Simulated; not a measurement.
# LiH (001) on Al(100): work function and capacitance, part 2 of 2

Wanted: Δφ, ε and EOT of LiH (001) on Al(100).

Plane-wave DFT, PBE-D3(BJ), built-in PAW (set soft_1); PAW set soft_1 (the session's first sound run).

So far, work function, upper face (eV): step 2 (the bare metal) 4.31; step 3 (6 atoms, units 1) 3.14; step 6 (8 atoms, units 2) 2.96.

### Step 9. Film on the metal, relaxed, 10 atoms, units 3

System of this step: 3 units of LiH (001) on Al(100). The cell holds 10 atoms: 4 Al, 3 Li and 3 H. Its edges and angles: a = 2.885 Å, b = 2.885 Å, c = 30.119 Å, α = 90.0°, β = 90.0°, γ = 90.0°. Regions: metal, 4 atoms (4 Al); film, 6 atoms (3 Li and 3 H). Vacuum lies along c.

Contents of input.yaml:

```yaml
crystal:
  lattice:
    - [2.88499567, 0.0, 0.0]
    - [0.0, 2.88499567, 0.0]
    - [0.0, 0.0, 30.1192383477]
  atoms:
    - { symbol: Al, position: [0.5, 0.5, 0.298812337] }
    - { symbol: Al, position: [0.0, 0.0, 0.3656493342] }
    - { symbol: Al, position: [0.5, 0.5, 0.4324863314] }
    - { symbol: Al, position: [0.0, 0.0, 0.4993233286] }
    - { symbol: Li, position: [0.5, 0.5, 0.5657260702] }
    - { symbol: H, position: [0.0, 0.0, 0.5657260702] }
    - { symbol: Li, position: [0.0, 0.0, 0.6334568666] }
    - { symbol: H, position: [0.5, 0.5, 0.6334568666] }
    - { symbol: Li, position: [0.5, 0.5, 0.701187663] }
    - { symbol: H, position: [0.0, 0.0, 0.701187663] }
kpoints:
  mp_grid: { grid: [12, 12, 1] }
hamiltonian:
  xc: pbe
  dispersion: d3bj
  pseudopotentials: { kind: paw, paw: { folder: soft_1 } }
scf:
  occupations: { method: fermi_dirac, width: 0.1 }
  convergence: { dr2_threshold: 1.0e-09 }
efield:
  axis: 3
  dipole_correction: true
  ramp_position: 0.97
  ramp_width: 0.06
relax:
  f_tol: 0.01
  max_steps: 90
  constraints: [{ sites: [0, 1] }]
output:
  write_potential: true
  write_density: true
  volumetric_format: npy
```

The run is started by

```sh
> dft run input.yaml --threads 2 --pin off --max-ram 3072MiB --backend cpu --events-out ev --progress --plain --runs-dir out
```

The job ended after 74 s (2 threads of Arm Neoverse N1, shared host; peak memory 0.47 GiB; 2.3 min of CPU time).

The steps of the relaxation:

```
step  energy less that of the first step (eV)  largest force component (eV/Å)
   1                                   0.0000                          0.2548
   2                                   0.0001                          0.4181
   3                                  -0.0402                          0.1225
   4                                  -0.0476                          0.0412
   5                                  -0.0485                          0.0112
   6                                  -0.0487                          0.0026
```

Relaxation step 2 was tried and not accepted.

Forces are held to the 8 operations that the run works with; a distortion that breaks them can't arise in this run.

The atoms that moved most (Å):

```csv
atom,dx,dy,dz,length
H6,0.000,0.000,0.208,0.208
Li5,0.000,0.000,0.182,0.182
Li7,0.000,0.000,0.136,0.136
H8,0.000,0.000,0.117,0.117
H10,0.000,0.000,0.055,0.055
Al3,0.000,0.000,-0.041,0.041
Al4,0.000,0.000,-0.034,0.034
Li9,0.000,0.000,-0.007,0.007
```

The relaxation took 6 steps and lowered the energy by 0.049 eV; the largest force on the free atoms ends at 0.0026 eV/Å.

The work function is now 2.97 eV, -1.34 eV from the bare metal.

### Step 10. Single point, 10 atoms, units 3, field 0.1 V/Å

Contents of input.yaml:

```yaml
crystal:
  lattice:
    - [2.88499567, 0.0, 0.0]
    - [0.0, 2.88499567, 0.0]
    - [0.0, 0.0, 30.1192383477]
  atoms:
    - { symbol: Al, position: [0.5, 0.5, 0.298812337] }
    - { symbol: Al, position: [0.0, 0.0, 0.3656493342] }
    - { symbol: Al, position: [0.5, 0.5, 0.4311084748] }
    - { symbol: Al, position: [0.0, 0.0, 0.498198115] }
    - { symbol: Li, position: [0.5, 0.5, 0.5717589702] }
    - { symbol: H, position: [0.0, 0.0, 0.572640265] }
    - { symbol: Li, position: [0.0, 0.0, 0.6379612126] }
    - { symbol: H, position: [0.5, 0.5, 0.637348531] }
    - { symbol: Li, position: [0.5, 0.5, 0.7009472794] }
    - { symbol: H, position: [0.0, 0.0, 0.7030041067] }
kpoints:
  mp_grid: { grid: [12, 12, 1] }
hamiltonian:
  xc: pbe
  dispersion: d3bj
  pseudopotentials: { kind: paw, paw: { folder: soft_1 } }
scf:
  occupations: { method: fermi_dirac, width: 0.1 }
  convergence: { dr2_threshold: 1.0e-10 }
efield:
  axis: 3
  dipole_correction: true
  ramp_position: 0.9659
  ramp_width: 0.0703
  amplitude: 0.1
output:
  write_potential: true
  write_density: true
  volumetric_format: npy
```

It took 26 s on 2 threads; peak memory 0.45 GiB.

The dipole is 0.130 e·Å.

### Step 11. Atoms held, 10 atoms, units 3, field -0.1 V/Å

Changes to input.yaml since step 10:

```diff
@@ -30,3 +30,3 @@
   ramp_width: 0.0703
-  amplitude: 0.1
+  amplitude: -0.1
 output:
```

It took 29 s on 2 threads; peak memory 0.45 GiB; 57 s of CPU time.

The dipole is 6.1e-4 e·Å.

### Step 12. Film on the metal, relaxed, 14 atoms, units 5

System of this step: 5 units of LiH (001) on Al(100). The cell holds 14 atoms: 4 Al, 5 Li and 5 H. Cell: a = 2.885 Å, b = 2.885 Å, c = 34.199 Å, α = 90.0°, β = 90.0°, γ = 90.0°. Regions: metal, 4 atoms (4 Al); film, 10 atoms (5 Li and 5 H). Vacuum lies along c.

Contents of input.yaml:

```yaml
crystal:
  lattice:
    - [2.88499567, 0.0, 0.0]
    - [0.0, 2.88499567, 0.0]
    - [0.0, 0.0, 34.1992383477]
  atoms:
    - { symbol: Al, position: [0.5, 0.5, 0.2631637555] }
    - { symbol: Al, position: [0.0, 0.0, 0.3220270387] }
    - { symbol: Al, position: [0.5, 0.5, 0.3808903218] }
    - { symbol: Al, position: [0.0, 0.0, 0.4397536049] }
    - { symbol: Li, position: [0.5, 0.5, 0.4982344394] }
    - { symbol: H, position: [0.0, 0.0, 0.4982344394] }
    - { symbol: Li, position: [0.0, 0.0, 0.5578848907] }
    - { symbol: H, position: [0.5, 0.5, 0.5578848907] }
    - { symbol: Li, position: [0.5, 0.5, 0.617535342] }
    - { symbol: H, position: [0.0, 0.0, 0.617535342] }
    - { symbol: Li, position: [0.0, 0.0, 0.6771857932] }
    - { symbol: H, position: [0.5, 0.5, 0.6771857932] }
    - { symbol: Li, position: [0.5, 0.5, 0.7368362445] }
    - { symbol: H, position: [0.0, 0.0, 0.7368362445] }
kpoints:
  mp_grid: { grid: [12, 12, 1] }
hamiltonian:
  xc: pbe
  dispersion: d3bj
  pseudopotentials: { kind: paw, paw: { folder: soft_1 } }
scf:
  occupations: { method: fermi_dirac, width: 0.1 }
  convergence: { dr2_threshold: 1.0e-09 }
efield:
  axis: 3
  dipole_correction: true
  ramp_position: 0.97
  ramp_width: 0.06
relax:
  f_tol: 0.01
  max_steps: 90
  constraints: [{ sites: [0, 1] }]
output:
  write_potential: true
  write_density: true
  volumetric_format: npy
```

It took 1.8 min on 2 threads; peak memory 0.54 GiB.

The steps of the relaxation:

```csv
step,energy less that of the first step (eV),largest force component (eV/Å)
1,0.0000,0.2956
2,-0.0399,0.3306
3,-0.0789,0.0710
4,-0.0815,0.0129
5,-0.0816,0.0019
```

The run keeps the 8 symmetry operations that it works with, so distortions that break them were not tested.

The atoms that moved most (Å):

```csv
atom,dx,dy,dz,length
Li13,0.000,0.000,-0.232,0.232
H6,0.000,0.000,0.215,0.215
Li5,0.000,0.000,0.189,0.189
H14,0.000,0.000,-0.168,0.168
Li7,0.000,0.000,0.139,0.139
H8,0.000,0.000,0.125,0.125
H12,0.000,0.000,-0.092,0.092
Li11,0.000,0.000,-0.088,0.088
```

Running mean over 2.013 and then 2.04 Å of the planar mean; the ramp of the sawtooth is left out. The electron's electrostatic potential energy less the Fermi level by z:

z (Å), electron's electrostatic potential energy less the Fermi level (eV) and a bar from the least value:
```
        4       4.40 ##############################
        5       4.38 ##############################
        6       4.23 #############################
        7       2.98 #########################
        8      -0.10 ##############
        9      -2.99 ####
       10      -3.96 
       11      -4.07 
       12      -4.10 
       13      -4.05 
       14      -3.96 
       15      -3.45 ##
       16      -2.83 ####
       17      -2.54 ######
       18      -2.37 ######
       19      -2.29 ######
       20      -2.30 ######
       21      -2.30 ######
       22      -2.25 #######
       23      -2.24 #######
       24      -2.16 #######
       25      -1.59 #########
       26       0.46 ################
       27       2.43 #######################
       28       2.92 #########################
       29       2.95 #########################
       30       2.95 #########################
```

The relaxation took 5 steps and lowered the energy by 0.082 eV; the largest force on the free atoms ends at 0.0019 eV/Å.

By hand: a sheet of dipoles makes a step −p/(ε₀A) in the electron's potential. With e/ε₀ = 180.95 V·Å, p = 0.06638 e·Å and A = 8.32 Å², that is −180.95 × (0.06638) / 8.32 = -1.443 eV, and the two vacuum levels of the run differ by -1.443 eV.

The work function is now 2.95 eV, -1.35 eV from the bare metal.

### Step 13. Atoms held, 14 atoms, units 5, field 0.1 V/Å

Contents of input.yaml:

```yaml
crystal:
  lattice:
    - [2.88499567, 0.0, 0.0]
    - [0.0, 2.88499567, 0.0]
    - [0.0, 0.0, 34.1992383477]
  atoms:
    - { symbol: Al, position: [0.5, 0.5, 0.2631637555] }
    - { symbol: Al, position: [0.0, 0.0, 0.3220270387] }
    - { symbol: Al, position: [0.5, 0.5, 0.3797033545] }
    - { symbol: Al, position: [0.0, 0.0, 0.4388268837] }
    - { symbol: Li, position: [0.5, 0.5, 0.5037634458] }
    - { symbol: H, position: [0.0, 0.0, 0.5045184196] }
    - { symbol: Li, position: [0.0, 0.0, 0.5619495343] }
    - { symbol: H, position: [0.5, 0.5, 0.5615394241] }
    - { symbol: Li, position: [0.5, 0.5, 0.6182053938] }
    - { symbol: H, position: [0.0, 0.0, 0.6182606993] }
    - { symbol: Li, position: [0.0, 0.0, 0.6746156874] }
    - { symbol: H, position: [0.5, 0.5, 0.674493742] }
    - { symbol: Li, position: [0.5, 0.5, 0.7300430814] }
    - { symbol: H, position: [0.0, 0.0, 0.7319335169] }
kpoints:
  mp_grid: { grid: [12, 12, 1] }
hamiltonian:
  xc: pbe
  dispersion: d3bj
  pseudopotentials: { kind: paw, paw: { folder: soft_1 } }
scf:
  occupations: { method: fermi_dirac, width: 0.1 }
  convergence: { dr2_threshold: 1.0e-10 }
efield:
  axis: 3
  dipole_correction: true
  ramp_position: 0.9634
  ramp_width: 0.0685
  amplitude: 0.1
output:
  write_potential: true
  write_density: true
  volumetric_format: npy
```

It took 48 s on 2 threads; peak memory 0.54 GiB.

The dipole is 0.144 e·Å.

### Step 14. Single point, 14 atoms, units 5, field -0.1 V/Å

Changes to input.yaml since step 13:

```diff
@@ -34,3 +34,3 @@
   ramp_width: 0.0685
-  amplitude: 0.1
+  amplitude: -0.1
 output:
```

It took 51 s on 2 threads; peak memory 0.54 GiB.

The dipole is -0.0118 e·Å.

### Step 15. Work function against thickness

This step: plane-wave DFT, PBE-D3(BJ), built-in PAW (set soft_1); work function against the film's thickness; PAW set soft_1.

The runs are now put side by side.

Work function, upper face against units of the film:

```csv
units of the film,"work function, upper face (eV)"
0.00,4.31
1.00,3.14
2.00,2.96
3.00,2.97
5.00,2.95
```

The dipole along the normal by units of the film:

```
units of the film  dipole along the normal (e·Å)
             0.00                        -3.8e-5
             1.00                         0.0576
             2.00                         0.0658
             3.00                         0.0656
             5.00                         0.0664
```

### Step 16. Varying the input: scf.mixing.preconditioner = "ldos"

This step: plane-wave DFT, PBE-D3(BJ), built-in PAW (set soft_1).

System of this step: 1 unit of LiH (001) on Al(100). The cell holds 6 atoms: 4 Al, 1 Li and 1 H. Cell: a = 2.885 Å, b = 2.885 Å, c = 26.039 Å, α = 90.0°, β = 90.0°, γ = 90.0°. Regions: metal, 4 atoms (4 Al); film, 2 atoms (1 Li and 1 H). Vacuum lies along c.

A run with a changed input: it repeats the earlier run at 0.1 V/Å, 1 unit with scf.mixing.preconditioner to ldos.

input.yaml, the sections that differ from step 14:

```yaml
crystal:
  lattice:
    - [2.88499567, 0.0, 0.0]
    - [0.0, 2.88499567, 0.0]
    - [0.0, 0.0, 26.0392383477]
  atoms:
    - { symbol: Al, position: [0.5, 0.5, 0.3456322293] }
    - { symbol: Al, position: [0.0, 0.0, 0.4229416891] }
    - { symbol: Al, position: [0.5, 0.5, 0.4986528328] }
    - { symbol: Al, position: [0.0, 0.0, 0.5758547786] }
    - { symbol: Li, position: [0.5, 0.5, 0.6579671845] }
    - { symbol: H, position: [0.0, 0.0, 0.6605113739] }
scf:
  occupations: { method: fermi_dirac, width: 0.1 }
  convergence: { dr2_threshold: 1.0e-10 }
  mixing: { preconditioner: ldos }
efield:
  axis: 3
  dipole_correction: true
  ramp_position: 0.9644
  ramp_width: 0.0774
  amplitude: 0.1
# kpoints, hamiltonian, output: as in step 14
```

It took 13 s on 2 threads; peak memory 0.38 GiB.

This step gave:

| Property | Result |
| --- | --- |
| energy at zero smearing | -2371.4975 eV |
| dipole along the normal | 0.1090 e·Å |

| quantity | this run | earlier run | difference |
| --- | --- | --- | --- |
| dipole along the normal (e·Å) | 0.1090 | 0.1090 | 0 |

The dipole moves by under 0.5 % or 5e-5 e·Å.

### Step 17. What came out

```
work function of the strained metal : 4.31 eV
work function with 1 unit           : 3.14 eV
work function with 2 units          : 2.96 eV
work function with 3 units          : 2.97 eV
work function with 5 units          : 2.95 eV
```

The thickest film changes the work function by -1.35 eV, to 2.95 eV; no ε of the film was obtained. The change is set by the first layers and then levels off. A fall is what compression of the metal's electron tail, or electrons passing from film to metal, would give. In some field runs the program warns of electrons in the vacuum, so the response of those films is left out. Film thickness counts from the metal's top layer to the film's top atom, and the fit includes the thinnest film, which has no interior. The metal is strained by 0.74 % against its tabulated lattice to fit the film, and one registry was run.

[Logs are printed without paths, hosts, clocks, repeated set-up lines and the standing remarks that a program may print on its own settings, such as how far it seeks lower states.]

[Hosts, paths, dates, database ids (printed as entryN), source tags and the programs' standing remarks are cut or masked in the printed files.]

[Maps of the electrostatic potential energy from the program leave out the sawtooth potential of an applied field or a dipole correction, so their vacuum need not be flat; planar profiles and work functions include it.]
